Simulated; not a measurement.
## 2H-TiBr2 bilayer, 2H (AA'): dipole of the cell against applied field, fitted and tested on a withheld row

System: 2H-TiBr2 bilayer, 2H (AA'), 4 Br and 2 Ti in the cell. Cell as run: a = 3.433, b = 3.433, c = 28.073 Å, angles 90.0, 90.0, 120.0°, 6 atoms. From the study “2H-TiBr2 bilayer (2H stacking) in a perpendicular field”.

Method: plane-wave DFT, PBE-D4, built-in PAW; response to a field along the normal, atoms held. The program's warnings: xc potential rough in thin density. Semilocal functionals give gaps that are too small, and excitons are not included. Spin-orbit coupling is left out.

Results; the value marked ? is withheld:

| applied field (V/Å) | dipole of the cell (e·Å) |
| --- | --- |
| -0.05 | -0.0296 |
| 0 | 0.0000 |
| 0.05 | 0.0296 |
| 0.1 | ? |
| 0.2 | 0.1190 |
| 0.3 | 0.1798 |

Q: Fit the rows given and predict the dipole of the cell at applied field = 0.1 V/Å.

**Law.** In a weak field the induced dipole is proportional to the field, so the points should lie on a straight line whose intercept is the permanent dipole. In symbols, p = c0 + c1 F, with dipole of the cell in e·Å.

**Fit.** Least squares on 5 rows: the means are 0.1 for F and 0.05976 for the value; the sums about the means are Sxx = 0.085 and Sxy = 0.05082. So c1 = Sxy/Sxx = 0.597882 and c0 = 0.05976 − c1 × 0.1 = -2.8235e-5.

| applied field (V/Å) | computed | fit | computed − fit |
| --- | --- | --- | --- |
| -0.05 | -0.0296 | -0.02992 | 0.00032 |
| 0 | 0.0000 | -0.00003 | 0.00003 |
| 0.05 | 0.0296 | 0.02987 | -0.00027 |
| 0.2 | 0.1190 | 0.11955 | -0.00055 |
| 0.3 | 0.1798 | 0.17934 | 0.00046 |

The slope, 0.598 e Å²/V, is the response of the cell; times 14.40 eV Å it is a polarisability volume α of 8.61 Å³. Over the cell's area of 10.2 Å², 4πα/A = 10.6 Å, which in a slab model is d (1 − 1/ε).

**Prediction.** At applied field = 0.1 V/Å the law predicts 0.05976 e·Å. The computed value is 0.0593 e·Å, 0.00046 below the prediction (0.8 % of it). The row lies between fitted rows, so this is an interpolation. The miss is about equal to the rms residual of the fit, 0.00037.

Measured cost of this study's runs, whether or not they are used above (PBE-D4, TiBr2, 6 atoms, k-mesh 18×18×1, cutoff 420 eV), all on 4 threads of Intel Xeon Platinum 8375C at 2.90GHz (Ice Lake), shared host:

| run | runs | wall time |
| --- | --- | --- |
| SCF, bands and DOS | 2 | 19 to 21 s each |
| SCF and bands | 4 | 11 s each |

[Hosts, paths, dates, database ids (printed as entryN), source tags and the programs' standing remarks are cut or masked in the printed files.]

[Maps of the electrostatic potential energy from the program leave out the sawtooth potential of an applied field or a dipole correction, so their vacuum need not be flat; planar profiles and work functions include it.]
